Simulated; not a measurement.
# Al2O3(0001) slab with H (126 atoms): cheaper and dearer calculations compared, part 3 of 3

One fixed geometry of Al2O3(0001) slab with H (126 atoms) is solved on a ladder of settings. A setting counts as converged where the r.m.s. difference of forces stays under 1 % of the r.m.s. force.

Kohn-Sham DFT, PBE+D3(BJ), PAW (set soft_2), plane waves.

The cell: 48 Al, 72 O and 6 H. The cell is under 6 Å thick along one periodic direction. Beside vacuum, support functions can miss their usual error bounds without a warning.

So far. Step 8 (Γ point alone): Forces differ from the reference by 200 meV/Å r.m.s., 14 % of their size, far over a tolerance of 1 %; the energy by -12 meV/atom. The setting is coarser than the default on purpose. Step 9 (Support functions medium): Forces differ from the reference by 4.9 meV/Å r.m.s., 0.35 % of their size, within a tolerance of 1 %; the energy by -4.7 meV/atom. The two runs also began from different starting densities, which bears on cycles and time.

## 11. What the reference run shows

With the settings judged, the reference run is read for its physics.

Neighbours are counted within 2.43 Å (O-Al), 1.21 Å (O-H).

Length of the force by element and coordination:

| element | coordination | atoms | mean length of the force (eV/Å) | spread | least | most |
| --- | --- | --- | --- | --- | --- | --- |
| Al | all | 48 | 1.68 | 1.21 | 0.301 | 6.20 |
| Al | 3 | 4 | 4.86 | 1.08 | 3.51 | 6.20 |
| Al | 6 | 44 | 1.39 | 0.692 | 0.301 | 3.79 |
| H | all | 6 | 5.57 | 1.13 | 4.38 | 7.55 |
| O | all | 72 | 1.64 | 1.57 | 0.195 | 8.43 |
| O | 3 | 6 | 2.51 | 0.396 | 2.09 | 3.16 |
| O | 4 | 66 | 1.56 | 1.61 | 0.195 | 8.43 |

Intrinsic-atomic-orbital charges by element and coordination:

| element | coordination | atoms | mean charge (e) | spread | least | most |
| --- | --- | --- | --- | --- | --- | --- |
| Al | all | 48 | 1.25 | 0.173 | 0.395 | 1.30 |
| Al | 3 | 4 | 0.838 | 0.417 | 0.395 | 1.28 |
| Al | 6 | 44 | 1.28 | 0.0129 | 1.25 | 1.30 |
| H | all | 6 | 0.304 | 0.0263 | 0.256 | 0.333 |
| O | all | 72 | -0.857 | 0.0108 | -0.869 | -0.806 |
| O | 3 | 6 | -0.85 | 0.0074 | -0.859 | -0.837 |
| O | 4 | 66 | -0.857 | 0.0108 | -0.869 | -0.806 |

By region:

| region | atoms | mean length of the force (eV/Å) | net charge (e) |
| --- | --- | --- | --- |
| slab | 120 | 1.66 | -1.82 |
| H adsorbates | 6 | 5.57 | 1.82 |

Density of states as counts of states in windows of 1 eV (from the Fermi level), total and the larger projections:

| from (eV) | to (eV) | total | O p | Al p | Al s | O s |
| --- | --- | --- | --- | --- | --- | --- |
| -18 | -17 | 8.3 | 0.1 | 1.1 | 0.3 | 6.8 |
| -17 | -16 | 2.0 | 0.0 | 0.2 | 0.0 | 1.7 |
| -16 | -15 | 1.5 | 1.0 | 0.1 | 0.2 | 0.0 |
| -15 | -14 | 6.6 | 4.7 | 0.5 | 0.5 | 0.2 |
| -14 | -13 | 4.3 | 3.1 | 0.4 | 0.3 | 0.1 |
| -13 | -12 | 19.0 | 14.4 | 1.5 | 2.2 | 0.5 |
| -12 | -11 | 26.5 | 20.4 | 2.9 | 2.2 | 0.8 |
| -11 | -10 | 32.0 | 25.2 | 3.6 | 1.8 | 1.0 |
| -10 | -9 | 42.4 | 34.8 | 4.0 | 2.1 | 1.0 |
| -9 | -8 | 56.7 | 48.6 | 4.4 | 2.0 | 1.1 |
| -8 | -7 | 60.1 | 53.1 | 4.0 | 1.4 | 0.9 |
| -7 | -6 | 51.4 | 45.7 | 3.1 | 1.3 | 0.8 |
| -6 | -5 | 40.2 | 35.9 | 2.6 | 0.8 | 0.5 |
| -5 | -4 | 36.6 | 33.4 | 1.8 | 0.7 | 0.4 |
| -4 | -3 | 27.9 | 25.4 | 1.5 | 0.5 | 0.2 |
| -3 | -2 | 18.7 | 14.4 | 1.9 | 1.4 | 0.3 |
| -2 | -1 | 8.5 | 7.9 | 0.3 | 0.0 | 0.1 |
| -1 | 0 | 5.7 | 3.7 | 1.1 | 0.2 | 0.3 |
| 0 | 1 | 8.2 | 1.3 | 3.7 | 1.4 | 0.8 |
| 1 | 2 | 5.6 | 0.6 | 2.2 | 0.9 | 1.2 |
| 2 | 3 | 12.7 | 1.5 | 4.6 | 2.6 | 2.3 |
| 3 | 4 | 27.9 | 2.8 | 8.9 | 6.3 | 3.2 |
| 4 | 5 | 36.8 | 3.6 | 12.2 | 7.6 | 3.4 |

Between -26 and -18 eV lie 126 more states.

The levels nearest the highest filled one (over half full), pooled over k-points and spins:

| level less the highest filled one (eV) | occupation |
| --- | --- |
| -0.310 | 2 |
| -0.298 | 2 |
| -0.131 | 1.99 |
| -0.0666 | 1.90 |
| -0.0039 | 1.21 |
| 0 | 1.13 |
| 0.0185 | 0.768 |
| 0.0498 | 0.303 |
| 0.115 | 0.026 |
| 0.197 | 0.001 |
| 0.197 | 0.001 |
| 0.333 | 0 |

Planar average of the electrostatic potential energy along the normal, with the Fermi level as zero, after a running mean with a triangular window 4 Å wide at its base:

| height (Å) | potential energy (eV) |
| --- | --- |
| 0.0 | 3.64 |
| 1.2 | 3.51 |
| 2.3 | 3.38 |
| 3.6 | 3.23 |
| 4.8 | 3.06 |
| 5.9 | 2.62 |
| 7.1 | 1.06 |
| 8.2 | -1.95 |
| 9.5 | -4.49 |
| 10.7 | -5.34 |
| 11.9 | -5.93 |
| 13.0 | -6.56 |
| 14.2 | -6.76 |
| 15.5 | -6.87 |
| 16.6 | -7.22 |
| 17.8 | -7.63 |
| 18.9 | -8.05 |
| 20.1 | -8.50 |
| 21.4 | -8.97 |
| 22.5 | -9.27 |
| 23.7 | -9.48 |
| 24.9 | -9.69 |
| 26.0 | -9.95 |
| 27.3 | -10.19 |
| 28.5 | -10.36 |
| 29.6 | -10.61 |
| 30.8 | -10.87 |
| 31.9 | -10.82 |
| 33.2 | -7.87 |
| 34.4 | -1.57 |
| 35.6 | 3.02 |
| 36.7 | 4.10 |
| 37.9 | 4.07 |
| 39.2 | 3.93 |
| 40.3 | 3.79 |
| 41.5 | 3.66 |

Valence density in the cb plane at fractional x = 0.003, with atoms of Al and O and H within 0.2 Å of it. It is the smooth field of the valence electrons, not physical close to the nuclei.

Ten even steps from '0' (0.0 e/Å³) to '9' (7.1 e/Å³), each cell a mean:
```
00000000000000000000000000000000000000000000
00111000000000000000000000000000000000111000
01364100000000121000000000231000000001463100
01697100000001585100000002684100000001795100
00353100000001585100000001684100000001352000
00010000010000121000000000121000000000000000
00000001353000000000121000000001352000000001
00000001695100000001585100000002695100000002
00000001453000000001596100000001463000000001
00000000110000000000232000000000011000000000
00000000000000000000000000000000000000000000
00000000000000000000000000000000000000000000
00000000000000000000000000000000000000000000
00110000000000000000000000000000000000111000
01463000000000232000000000232000000001573100
02795100000001685100000001596100000002795100
01352000000001584100000001485100000001342000
00000000000000121000000000121000010000000000
00000000232000000000231000000001463100000000
00000001486100000001695100000001695100000001
00000000364100000001585100000000353000000001
00000000111000000000121000000000010000000000
00000000000000000000000000000000000000000000
00000000000000000000000000000000000000000000
```
Columns run along c (16.0 Å, from fractional 0.39 to 0.78 of the cell), rows up along b (9.5 Å). Atoms in or near the plane, at fractional coordinates: Al at (0.45, 0.00), O at (0.47, 0.18), O at (0.42, 0.35), Al at (0.61, 0.00), Al at (0.54, 0.00), Al at (0.70, 0.00), Al at (0.76, 0.00), O at (0.58, 0.16), O at (0.68, 0.17), O at (0.73, 0.35), O at (0.52, 0.32), O at (0.63, 0.33), Al at (0.45, 0.50), O at (0.47, 0.68) and more.

Electrostatic potential energy in the cb plane at fractional x = 0.003, with atoms of Al and O and H within 0.2 Å of it. With pseudopotentials it is smooth inside the atoms' cores, unlike the true potential.

Ten even steps from '0' (-37 eV) to '9' (11 eV), each cell a mean:
```
99999857766886676589998657656875665689987556
99999976568997656789999865567776556789998754
99998557889999886358999987773027778899986457
99994005999999982006999999971006899999860017
99994005999999983006899999984127999988860017
99998569999999998668888899998888998788885468
99999999998569999999884128999999972138888888
99999999983017999999971006999999850017888888
99999999982006989999984117899998872138999888
99999987676358767899998776678987666789998866
99999866657886555689999755557875555689998645
99999757866875686589998657756875776578987557
99999857766885676589998657656875665589987556
99999976568987555789999865567777555789998754
99998447889998876459999987762038878899984357
99994005999999982007999999850017888998850017
99994005999999982017899999973148999988850028
99998669999999997568888889998888899888886578
99999999997468999998885138999998985248888888
99999999982006999999982006999999971006888988
99999999982006888999995127899998872027999888
99999987777457666899999776678987666679998866
99999866657886565689999755557875555789998645
99999757866885687579998657756765775689987557
```
Columns run along c (16.0 Å, from fractional 0.17 to 0.55 of the cell; values clipped at the 3rd and 97th percentile), rows up along b (9.5 Å). Atoms in or near the plane, at fractional coordinates: Al at (0.30, 0.00), Al at (0.23, 0.99), Al at (0.39, 0.00), Al at (0.45, 0.00), O at (0.26, 0.15), O at (0.37, 0.17), O at (0.47, 0.18), O at (0.42, 0.35), O at (0.21, 0.32), O at (0.32, 0.33), Al at (0.54, 0.00), O at (0.52, 0.32), Al at (0.30, 0.50), Al at (0.23, 0.50) and more.

Mean intrinsic-atomic-orbital charges: Al +1.25, H +0.30, O -0.86 e. By these charges the region 'H adsorbates' has given 1.8 e to 'slab'; where the regions aren't neutral units, this includes their ionic charge. Within 0.4 eV of the Fermi level the largest share is Al p (47 % of the projected weight). The potential slopes across the vacuum by 0.11 eV/Å: the slab bears a dipole, and with periodic images along the normal there is no flat vacuum level to read.

## 12. Local order

Bonds and neighbours are counted at the geometry of the runs.

Normalised to the volume that the atoms fill. Pair distribution functions g(r), in bins of 0.2 Å:

| r (Å) | total | O-O | O-Al | O-H | Al-Al | Al-H | H-H |
| --- | --- | --- | --- | --- | --- | --- | --- |
| 0.90 | 0.31 | 0.00 | 0.00 | 5.70 | 0.00 | 0.00 | 0.00 |
| 1.10 | 0.05 | 0.00 | 0.00 | 0.95 | 0.00 | 0.00 | 0.00 |
| 1.30 | 0.00 | 0.00 | 0.00 | 0.00 | 0.00 | 0.00 | 0.00 |
| 1.50 | 0.02 | 0.00 | 0.00 | 0.00 | 0.00 | 0.60 | 0.00 |
| 1.70 | 0.31 | 0.00 | 0.48 | 0.00 | 0.00 | 2.71 | 0.00 |
| 1.90 | 3.55 | 0.00 | 8.16 | 0.00 | 0.00 | 0.00 | 0.00 |
| 2.10 | 0.37 | 0.00 | 0.85 | 0.00 | 0.00 | 0.00 | 0.00 |
| 2.30 | 0.00 | 0.00 | 0.00 | 0.00 | 0.00 | 0.00 | 0.00 |
| 2.50 | 0.92 | 2.40 | 0.00 | 0.00 | 0.23 | 1.48 | 23.05 |
| 2.70 | 1.88 | 4.09 | 0.00 | 1.65 | 2.85 | 1.24 | 0.00 |
| 2.90 | 1.22 | 2.87 | 0.00 | 0.68 | 1.17 | 0.00 | 34.95 |
| 3.10 | 0.50 | 0.02 | 0.55 | 1.95 | 0.86 | 0.78 | 0.00 |
| 3.30 | 0.92 | 0.00 | 1.53 | 0.00 | 1.75 | 0.14 | 0.00 |
| 3.50 | 1.62 | 0.00 | 2.17 | 1.46 | 4.05 | 0.24 | 0.00 |
| 3.70 | 0.44 | 0.91 | 0.25 | 0.00 | 0.13 | 0.46 | 0.00 |
| 3.90 | 0.89 | 1.25 | 0.94 | 0.00 | 0.43 | 0.28 | 0.00 |
| 4.10 | 0.43 | 0.08 | 0.85 | 0.00 | 0.00 | 0.82 | 0.00 |
| 4.30 | 1.12 | 0.48 | 2.10 | 0.26 | 0.00 | 0.97 | 0.00 |
| 4.50 | 1.07 | 0.95 | 1.62 | 0.64 | 0.00 | 0.52 | 0.00 |
| 4.70 | 1.48 | 2.45 | 0.66 | 0.09 | 2.11 | 1.14 | 17.99 |
| 4.90 | 0.55 | 1.17 | 0.07 | 1.44 | 0.27 | 0.39 | 1.03 |
| 5.10 | 1.23 | 1.92 | 0.71 | 0.65 | 1.67 | 0.35 | 0.00 |
| 5.30 | 0.95 | 0.93 | 1.28 | 0.71 | 0.17 | 0.16 | 5.85 |
| 5.50 | 0.86 | 0.28 | 0.68 | 0.97 | 2.80 | 0.20 | 4.08 |
| 5.70 | 0.77 | 0.36 | 1.16 | 0.12 | 0.81 | 0.56 | 4.39 |
| 5.90 | 0.98 | 0.35 | 1.30 | 1.06 | 1.49 | 0.69 | 0.00 |
| 6.10 | 0.69 | 0.87 | 0.37 | 0.19 | 1.30 | 1.13 | 0.00 |
| 6.30 | 0.63 | 1.15 | 0.53 | 0.15 | 0.02 | 0.42 | 0.00 |

Bonds by pair of elements; cutoffs follow the first minimum of g(r), held within bounds set by covalent radii, and pairs that aren't listed don't count as bonded:

| pair A-B | cutoff (Å) | bonds | mean length (Å) | spread (Å) | shortest (Å) | B about A | A about B |
| --- | --- | --- | --- | --- | --- | --- | --- |
| O-Al | 2.43 | 276 | 1.91 | 0.07 | 1.75 | 3.83 | 5.75 |
| O-H | 1.21 | 6 | 0.956 | 0.034 | 0.906 | 0.083 | 1 |

How many atoms have how many bonded neighbours:

| element | mean | 1 | 3 | 4 | 6 |
| --- | --- | --- | --- | --- | --- |
| Al | 5.75 | 0 | 4 | 0 | 44 |
| H | 1 | 6 | 0 | 0 | 0 |
| O | 3.92 | 0 | 6 | 66 | 0 |

Bond angles, per cent of each kind in bins of 5°:

| angle (°) | O-Al-O | Al-O-Al | Al-O-H |
| --- | --- | --- | --- |
| 60–65 | 0.0 | 0.0 | 27.8 |
| 65–70 | 0.0 | 0.0 | 5.6 |
| 70–75 | 0.1 | 0.0 | 0.0 |
| 75–80 | 11.0 | 0.0 | 0.0 |
| 80–85 | 11.6 | 9.3 | 0.0 |
| 85–90 | 22.6 | 5.8 | 0.0 |
| 90–95 | 13.4 | 26.5 | 0.0 |
| 95–100 | 6.1 | 6.8 | 0.0 |
| 100–105 | 14.9 | 0.0 | 0.0 |
| 105–110 | 0.6 | 0.0 | 0.0 |
| 110–115 | 0.0 | 0.0 | 5.6 |
| 115–120 | 0.0 | 9.6 | 22.2 |
| 120–125 | 0.0 | 7.8 | 5.6 |
| 125–130 | 0.0 | 5.3 | 11.1 |
| 130–135 | 0.0 | 26.8 | 22.2 |
| 135–140 | 0.0 | 2.0 | 0.0 |
| 140–145 | 0.0 | 0.0 | 0.0 |
| 145–150 | 0.0 | 0.0 | 0.0 |
| 150–155 | 0.0 | 0.0 | 0.0 |
| 155–160 | 0.4 | 0.0 | 0.0 |
| 160–165 | 12.2 | 0.0 | 0.0 |
| 165–170 | 7.0 | 0.0 | 0.0 |

Bond angles (no mean is given where the spread exceeds 20°):

| angle | count | mean (°) | spread (°) |
| --- | --- | --- | --- |
| O-Al-O | 672 | - | - |
| Al-O-Al | 396 | 110 | 19.4 |
| Al-O-H | 18 | - | - |

Oxygen atoms by the number of network formers (Si, P, Ge, B, Al, As, Ga) bound to them:

| network formers bound to O | O atoms | per cent |
| --- | --- | --- |
| 0 | 0 | 0 |
| 1 | 0 | 0 |
| 2 | 0 | 0 |
| 3 | 12 | 16.7 |
| 4 | 60 | 83.3 |

Network units: each former by its oxygen neighbours and how many of them bridge to another former:

| former | O neighbours | bridging O | atoms |
| --- | --- | --- | --- |
| Al | 3 | 3 | 4 |
| Al | 6 | 6 | 44 |

Bond length by coordination (bonds to H left out):

| element | coordination | atoms | mean bond length (Å) |
| --- | --- | --- | --- |
| Al | 3 | 4 | 1.84 |
| Al | 6 | 44 | 1.91 |
| O | 3 | 6 | 1.88 |
| O | 4 | 66 | 1.91 |

With the cutoffs above, 92 % of Al atoms have 6, all H atoms have 1 and 92 % of O atoms have 4 bonded neighbours. 0 % of the oxygens bridge two formers (Al) and 0 % are non-bridging; 17 % join three; 83 % join four. The commonest Al unit has 6 oxygens, 6 of them shared with other formers (44 of 48 atoms).

The surroundings of Al99, whose charge lies farthest from its element's mean, nearest first, numbered as they follow in the input and with coordinates relative to it.

| atom | x | y | z | distance (Å) | bonds | intrinsic-atomic-orbital charge (e) | Fx | Fy | Fz (eV/Å) |
| --- | --- | --- | --- | --- | --- | --- | --- | --- | --- |
| Al99 | 0.00 | 0.00 | 0.00 | 0.00 | 3 | 0.39 | 0.75 | 0.47 | 3.40 |
| H124 | -0.89 | 1.34 | 0.15 | 1.62 | 1 | 0.26 | -1.75 | 2.06 | 3.61 |
| H121 | -0.65 | -1.48 | 0.11 | 1.62 | 1 | 0.31 | -0.66 | -2.84 | 5.43 |
| H122 | 1.68 | 0.14 | 0.14 | 1.69 | 1 | 0.29 | 2.27 | 0.17 | 3.74 |
| O109 | -0.89 | 1.35 | -0.86 | 1.83 | 4 | -0.84 | 0.45 | 1.31 | -4.69 |
| O50 | -0.72 | -1.48 | -0.82 | 1.84 | 4 | -0.82 | -1.25 | 0.08 | -6.47 |
| O111 | 1.67 | 0.17 | -0.85 | 1.88 | 4 | -0.83 | 0.11 | -1.26 | -4.51 |
| H122 | -3.08 | 0.14 | 0.14 | 3.09 | 1 | 0.29 | 2.27 | 0.17 | 3.74 |

The column of bonds counts only the pairs O-Al within 2.43 Å, O-H within 1.21 Å; other neighbours, such as metal atoms beside each other in a compound, aren't counted, and periodic images can show an atom twice.

## 13. Outcome

* free energy per atom: -531.1486 eV/atom
* r.m.s. force component: 1.426 eV/Å
* wall time of the 6 DFT runs: 63 min

What this shows: No finished run tests a higher cutoff or a denser k-mesh on its own, so convergence there is open, and in a cell without a clear gap sampling can be the largest error. Of the numerical variants, support functions medium (0.35 %) and cutoff 350 eV (0.86 %) stay within 1 % of the reference; Γ point alone (14 %) and cutoff 200 eV (33 %) lie over 1 %. The change to functional PBEsol+D3(BJ) moves the forces by 51 meV/Å r.m.s. (3.6 %). In energy the support functions at preset levels lie below plane waves at 420 eV. Their grid holds more waves than that cutoff, so part of the difference is likely the reference's own basis error.

5 levels are partly filled, by over 2 % (on the run's k-points): no clear gap opens at this level. Levels of broken or missing bonds inside a gap of the host would look the same. With the cutoffs above, 92 % of Al atoms have 6, all H atoms have 1 and 92 % of O atoms have 4 bonded neighbours. 0 % of the oxygens bridge two formers (Al) and 0 % are non-bridging; 17 % join three; 83 % join four.

**Limits.** The geometry was built by rule, was displaced at random and isn't relaxed at this level: its force components are 1.4 eV/Å r.m.s. The slab bears a dipole and has periodic images along its normal, so a spurious field crosses the vacuum.

Measured cost of this study's runs, whether or not they are used above (Al8HO12, 126 atoms), all on 4 threads of Arm Neoverse N1, shared host:

| run | level | k-mesh | cutoff | wall time |
| --- | --- | --- | --- | --- |
| SCF and DOS | PBE+D3(BJ) | 4×2×1 | 420 eV | 15 min |
| SCF and DOS | PBEsol+D3(BJ) | 4×2×1 | 420 eV | 14 min |
| SCF and DOS | PBE+D3(BJ) | 4×2×1 | 350 eV | 12 min |
| SCF and DOS (altered settings) | PBE+D3(BJ) | 4×2×1 | 200 eV | 6.2 min |
| SCF and DOS (altered settings) | PBE+D3(BJ) | 1×1×1 | 420 eV | 93 s |
| SCF | PBE+D3(BJ), medium-accuracy support functions | 4×2×1 | 464 eV | 14 min |

[Logs are printed without paths, hosts, clocks, repeated set-up lines and the standing remarks that a program may print on its own settings, such as how far it seeks lower states.]

[Hosts, paths, dates, database ids (printed as entryN), source tags and the programs' standing remarks are cut or masked in the printed files.]
